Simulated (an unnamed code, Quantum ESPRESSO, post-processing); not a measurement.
# 1T-ZnF2, 1 layer: response to a perpendicular field, part 5 of 6

Wanted: polarisability and gap of 1T-ZnF2, 1 layer against a perpendicular field.

Quantum ESPRESSO 7.5; plane-wave DFT, RPBE, GBRV ultrasoft pseudopotentials made under PBE; geometry and cross-check by the unnamed code with PAW datasets.

So far. Step 13 (Band structure: field -0.2 V/Å): Upper empty bands that drop with the field can be states of the vacuum, held by the sawtooth; they depend on the cell's width. Step 13 (Band structure: field -0.2 V/Å): Along this path the valence top lies at Γ and the conduction bottom at Γ. The valence levels at Γ and M lie only 0.03 eV apart, so strain, functional or spin-orbit coupling can change their order.

## (14) Valence density

The density shows how far the electrons spill into the vacuum.

File f0.rho.in:

```
&inputpp
  prefix = 'f0'
  outdir = './out'
  filplot = 'f0.rho.dat'
  plot_num = 0
/
```

Command:

```bash
$ OMP_NUM_THREADS=1 mpirun -n 2 pp.x -in f0.rho.in > f0.rho.out
```

Numbers of over 12 decimals in the logs are rounded to 6 here.

Output:

```text
[banner, memory and clock lines left out]
Program POST-PROC v.7.5 starts

          URL

     ./out/f0.save/

     IMPORTANT: XC functional enforced from input :
     Exchange-correlation= RPBE
                           (   1   4  44   4   0   0   0)
     Any further DFT definition will be discarded
     Please, verify this is what you really want

     negative rho (up, down):  6.126E-04 0.000E+00

     Adding external electric field

     Computed dipole along edir(3) :
        Dipole                0.0000 Ry au,          0.0000 Debye
        Dipole field          0.0000 Ry au,

        Potential amp.       -0.0000 Ry
        Total length         34.6044 bohr

     Calling punch_plot, plot_num =   0
     Writing data to file  f0.rho.dat
     Message from routine chdens:
     namelist plot not found or invalid, exiting

Note: The following floating-point exceptions are signalling: IEEE_UNDERFLOW_FLAG
Note: The following floating-point exceptions are signalling: IEEE_UNDERFLOW_FLAG
```

Read from the output:

| Property | Result |
| --- | --- |
| electrons by integration | 34.00 e |

The valence density, planar mean oscillates, so the rows of the table below give means over windows of 1 Å about each position, cut where the curve ends. Its maxima inside the range that stand out by 2 % of the span (Å: e/Å³): 8.6: 1.08, 9.5: 3.51, 10.5: 1.08. Its minima: 9.0: 0.789, 10.1: 0.789.

Mean over planes. Table of valence density, planar mean by z; means over each step:

z (Å), valence density, planar mean (e/Å³) and a bar:
```
        6       0.00 
        7       0.01 
        8       0.38 #######
        9       1.44 ###########################
       10       1.61 ##############################
       11       0.45 ########
       12       0.01 
       13       0.00
```

Valence density in the ca plane at fractional y = 0.000, with atoms of Zn within 0.2 Å of it. It is the smooth field of the valence electrons, not physical close to the nuclei.

Ten steps, logarithmic in the rise over the least value, from '0' (0 e/Å³) to '9' (54 e/Å³), each cell a mean:
```
00000000000000000000014885100000000000000000
00000000000000000000001331000000000000000000
00000000000000000000000000000000000000000000
00000000000000000000010000100000000000000000
00000000000000000000000000000000000000000000
00000000000000000000000111000000000000000000
00000000000000000000002563000000000000000000
00000000000000000000015996100000000000000000
```
Columns run along c (16.0 Å, from fractional 0.05 to 0.89 of the cell), rows up along a (3.2 Å). Atoms in or near the plane, at fractional coordinates: Zn at (0.50, 0.00).

The density integrates to 34.000 electrons, as the 34 of the input ask.

## (15) Density by pp.x

File f2.rho.in:

```
&inputpp
  prefix = 'f2'
  outdir = './out'
  filplot = 'f2.rho.dat'
  plot_num = 0
/
```

Command:

```bash
$ OMP_NUM_THREADS=1 mpirun -n 2 pp.x -in f2.rho.in > f2.rho.out
```

## (16) Charge moved by a field of 0.2 V/Å

This step gave:

| Property | Result |
| --- | --- |
| largest charge moved across a plane | 8.06e-4 e/Å² |
| dipole step | -0.4587 eV |

The planar mean oscillates, so the rows of the table below give means over windows of 1 Å about each position, cut where the curve ends. Its maxima inside the range that stand out by 2 % of the span (Å: e/Å³): 7.9: 6.5e-4, 8.7: 4.8e-4, 9.7: 2.6e-4, 10.7: -1.8e-4. Its minima: 8.4: 1.7e-4, 9.3: -2.6e-4, 10.4: -4.8e-4, 11.1: -6.5e-4.

Planar mean against z; means over each step:

```
z (Å)  planar mean (e/Å³)
    4              5.1e-8
    5              8.9e-7
    6              1.4e-5
    7              1.6e-4
    8              4.6e-4
    9              1.1e-4
   10             -9.3e-5
   11             -4.5e-4
   12             -1.8e-4
   13             -1.6e-5
   14             -9.2e-7
   15             -4.7e-8
```

Table of running integral, electrons below z by z:

z (Å), running integral, electrons below z (e/Å²) and a bar:
```
        4    0.00000 
        5    0.00000 
        6    0.00000 
        7    0.00006 ##
        8    0.00047 ##################
        9    0.00080 ##############################
       10    0.00080 ##############################
       11    0.00045 #################
       12    0.00005 ##
       13    0.00000 
       14    0.00000 
       15    0.00000
```

## (17) Polarisability from the dipole between 0 and 0.1 V/A

Read from the output:

- change of slope in the vacuum: 0.10000 eV/Å
- polarisability a cell: 1.595 Å³
- sheet polarisability 4πα/A: 2.294 Å

Table of change of the potential energy, second field less first by z:

```
z (Å)  change of the potential energy, second field less first (eV)
    0                                                        -0.419
    1                                                        -0.739
    2                                                        -0.639
    3                                                        -0.539
    4                                                        -0.439
    5                                                        -0.339
    6                                                        -0.239
    7                                                        -0.141
    8                                                       -0.0584
    9                                                       -0.0160
   10                                                        0.0139
   11                                                        0.0540
   12                                                         0.134
   13                                                         0.232
   14                                                         0.332
   15                                                         0.432
   16                                                         0.532
   17                                                         0.632
   18                                                         0.732
```

## (18) Dipole against field

Table of dipole along the normal, dipole moment by applied field:

```
applied field (V/Å)  dipole along the normal, dipole moment (e·Å)
             -0.200                                       -0.0221
              0.000                                             0
              0.100                                        0.0111
              0.200                                        0.0222
```

## (19) The same in the unnamed code: field 0.1 V/Å

As a check, the same structure is run in the unnamed code.

Level of this step: plane-wave DFT, PBE, unnamed-code PAW (unnamed code).

File input.yaml:

```yaml
crystal:
  lattice:
    - [3.1760439225, 0.0, 0.0]
    - [-1.5880219612, 2.7505347204, 0.0]
    - [0.0, 0.0, 19.0748651544]
  atoms:
    - { symbol: F, position: [0.6666666667, 0.3333333333, 0.4486971172] }
    - { symbol: Zn, position: [0.0, 0.0, 0.5000002712] }
    - { symbol: F, position: [0.3333333333, 0.6666666667, 0.5513026116] }
kpoints:
  mp_grid: { grid: [12, 12, 1] }
hamiltonian:
  xc: pbe
scf:
  occupations: { method: fermi_dirac, width: 0.054 }
  convergence: { dr2_threshold: 1.0e-09 }
efield:
  axis: 3
  dipole_correction: true
  ramp_position: 0.97
  ramp_width: 0.04
  amplitude: 0.1
output:
  write_potential: true
  write_density: true
  volumetric_format: npy
```

Command:

```bash
$ dft run input.yaml --threads 2 --pin off --max-ram 4096MiB --backend cpu --events-out ev --progress --plain --runs-dir out
```

Output:

```text
[...]
Crystal: 3 atoms, lattice volume = 166.635 Å³
Basis set: ecut = 420 eV, 3279 PW (Γ)
Bands: 17, of which v1, the nominal top of the filled ones, is band 13 counted from 1 (12 counted from 0)
Symmetry: 6 space group operations
k-points: 19 of 144 (time reversal used)
[...]
SCF iter   1: F=—  HF=-4938.336808 eV  |F-HF|=—  |Δ(HF+E_count)|=         —  Δρ=5.56e-2  dr2=4.70e0  ethr=3.10e-3  p=0.016 e·Å  D=1.68e-2 V/Å  ΔV_dip=-0.32 eV  dr2_dipole=6.67e-5  V_vac-E_F(+/−)=7.43/6.06 eV  ⟨swp⟩=6.5  Hψ=1786  notcnv=0
[...]
SCF iter  10: F=-4936.893399 eV  HF=-4936.893399 eV  |F-HF|=8.28e-11  |Δ(HF+E_count)|=   8.68e-9  Δρ=6.96e-7  dr2=4.54e-10  ethr=3.85e-12  p=0.011 e·Å  D=1.22e-2 V/Å  ΔV_dip=-0.23 eV  dr2_dipole=4.03e-14  V_vac-E_F(+/−)=7.42/5.96 eV  ⟨swp⟩=5.1  Hψ=1272  notcnv=0
SCF 1 converged in 10 iterations: F = -4936.893399 eV  dr2 = 4.54e-10
[...]
SCF converged after 10 iterations
Free energy (F): -4936.893399 eV
[...]
Internal energy: -4936.893399 eV  (E = F + TS)
E sigma→0 (E₀):  -4936.893399 eV
Fermi energy:    -4.118468 eV
Dipole field:    D = 0.012184 V/Å  (p = 0.011220 e·Å, saw-weighted, corrected)
Work function:   not extracted (applied field tilts the vacuum); planar V_es + V_field profile in the machine report
[...]
--- Band table (eV; the first three rows and the last of 19) ---
  k-point 0: bands = [... 9 lower, -7.9300, -7.6312, -6.4744, -6.4744, -1.9335, 1.3235, 2.1986, 2.9938]
  k-point 1: bands = [... 9 lower, -7.8667, -7.5828, -6.5890, -6.4930, -1.6908, 1.4908, 2.3377, 3.1171]
  k-point 2: bands = [... 9 lower, -7.8940, -7.4803, -6.8645, -6.5292, -1.0458, 1.9541, 2.7498, 3.4830]
  k-point 18: bands = [... 9 lower, -8.3699, -8.3627, -6.7970, -6.7855, 2.4250, 5.9405, 5.9539, 5.9647]
```

Run time: 3.2 s. Hardware: 2 threads; peak memory 0.36 GiB.

Numbers from this step:

| Quantity | Value |
| --- | --- |
| free energy | -4936.8934 eV |
| Fermi energy | -4.118 eV |
| gap by band count | 4.541 eV |
| dipole along the normal | 0.01122 e·Å |

At 0.1 V/Å the unnamed code's dipole is 0.0112 e Å against 0.0111 from pw.x, under another functional.

## (20) The same in the unnamed code: field -0.1 V/Å

input.yaml is the input of step 19 with these lines changed:

```diff
@@ -21,3 +21,3 @@
   ramp_width: 0.04
-  amplitude: 0.1
+  amplitude: -0.1
 output:
```

Output:

```text
[...]
Crystal: 3 atoms, lattice volume = 166.635 Å³
Basis set: ecut = 420 eV, 3279 PW (Γ)
Bands: 17, of which v1, the nominal top of the filled ones, is band 13 counted from 1 (12 counted from 0)
Symmetry: 6 space group operations
k-points: 19 of 144 (time reversal used)
[...]
--- Band table (eV; the first three rows and the last of 19) ---
  k-point 0: bands = [... 9 lower, -7.9635, -7.6647, -6.5079, -6.5079, -1.9670, 1.2901, 2.1959, 3.0010]
  k-point 1: bands = [... 9 lower, -7.9002, -7.6163, -6.6225, -6.5265, -1.7243, 1.4575, 2.3348, 3.1247]
  k-point 2: bands = [... 9 lower, -7.9275, -7.5138, -6.8980, -6.5627, -1.0793, 1.9208, 2.7458, 3.4915]
  k-point 18: bands = [... 9 lower, -8.4034, -8.3962, -6.8305, -6.8190, 2.3915, 5.9069, 5.9204, 5.9312]
[key lines of the parts left out:]
SCF converged after 10 iterations
Free energy (F): -4936.893396 eV
Fermi energy:    -4.151976 eV
Dipole field:    D = -0.012159 V/Å  (p = -0.011197 e·Å, saw-weighted, corrected)
```

Elapsed: 3.3 s, on 2 threads; peak memory 0.36 GiB.

Numbers from this step:

| Item | Value |
| --- | --- |
| Fermi energy | -4.152 eV |
| dipole along the normal | -0.01120 e·Å |

## (21) Dipole against field, the unnamed code

Dipole along the normal, dipole moment against applied field:

```
applied field (V/Å)  dipole along the normal, dipole moment (e·Å)
            -0.1000                                       -0.0112
             0.0000                                        1.8e-5
             0.1000                                        0.0112
```

(Part 5 of 6 ends here.)

[Logs are printed without paths, hosts, clocks, repeated set-up lines and the standing remarks that a program may print on its own settings, such as how far it seeks lower states.]

[Hosts, paths, dates, database ids (printed as entryN), source tags and the programs' standing remarks are cut or masked in the printed files.]

[Maps of the electrostatic potential energy from the unnamed code leave out the sawtooth potential of an applied field or a dipole correction, so their vacuum need not be flat; planar profiles and work functions include it.]
